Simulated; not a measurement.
## TaAg2 (built on the sites of a database entry of NbAu2): heat capacity C_V against temperature, fitted and tested on a withheld row

System: TaAg2 (built on the sites of a database entry of NbAu2), 1 Ta and 2 Ag in the cell, space group P6/mmm. Cell as run: a = 4.624, b = 4.624, c = 2.691 Å, angles 90.0, 90.0, 120.0°, 3 atoms. From the study “TaAg2 (built on the sites of a database entry of NbAu2): phonons and vibrational spectra”.

Method: DFT PBEsol, scalar-relativistic, plane waves, PAW. Settings shared by all rows: cutoff 420 eV, 12×12×16 k-mesh, 3×3×4 q-mesh, Methfessel-Paxton occupations, smearing width 0.2 eV. The phonon runs are without spin polarisation, although the cell has an odd electron count. Spin-orbit coupling is left out, which can matter for the heavy elements here. The starting cell was built on a prototype and not taken from a measurement, so the phase need not exist. These are harmonic frequencies at zero temperature: anharmonic shifts, linewidths and thermal expansion are left out.

Harmonic thermodynamic functions per atom, from the density of states. Interpolated from a 3×3×4 q mesh.

Results; the value marked ? is withheld:

```tsv
temperature (K)	heat capacity C_V (J/mol-atom/K)
0	0.00
50	8.94
100	17.94
200	22.80
300	23.95
400	24.38
500	?
600	24.69
700	24.76
800	24.80
900	24.83
1000	24.85
```

Fit the rows given and predict the heat capacity C_V at temperature = 500 K.

**Law.** At high temperature the harmonic heat capacity approaches 3R as C_V = 3R (1 − Θ²/20T² + b/T⁴), a parabola in 1/T², with Θ the second-moment Debye temperature. Only rows above 0.85 × 3R are used. In symbols, C_V = c0 + c1 w + c2 w², w = 10⁴/T², with heat capacity C_V in J/mol-atom/K.

**Fit.** Least squares on 8 rows gives c0 = 24.944, c1 = -9.2125 and c2 = 2.5433.

```tsv
temperature (K)	w	computed	fit	computed − fit
200	0.25	22.80	22.800	0.000
300	0.11111	23.95	23.952	-0.002
400	0.0625	24.38	24.378	0.002
600	0.027778	24.69	24.690	0.000
700	0.020408	24.76	24.757	0.003
800	0.015625	24.80	24.801	-0.001
900	0.012346	24.83	24.831	-0.001
1000	0.01	24.85	24.852	-0.002
```

The intercept, 24.94, stands against 3R = 24.94 J/(mol K). From the linear term, Θ = √(−20 × 10⁴ c1 / c0) = 272 K.

**Prediction.** At temperature = 500 K, w = 0.04, so the law predicts 24.580 J/mol-atom/K. The computed value is 24.58 J/mol-atom/K, within one unit of its last digit of the prediction. The row lies between fitted rows, so this is an interpolation. The miss is of the size of the rounding of the printed values.

Measured cost: 5.8 min on 8 threads of Intel Xeon Platinum 8488C (Sapphire Rapids), shared host (DFPT phonons, PBEsol, TaAg2, 3 atoms, k-mesh 12×12×16, cutoff 420 eV, q-mesh 3×3×4).

[Logs are printed without paths, hosts, clocks, repeated set-up lines and the standing remarks that a program may print on its own settings, such as how far it seeks lower states.]

[Hosts, paths, dates, database ids (printed as entryN), source tags and the programs' standing remarks are cut or masked in the printed files.]
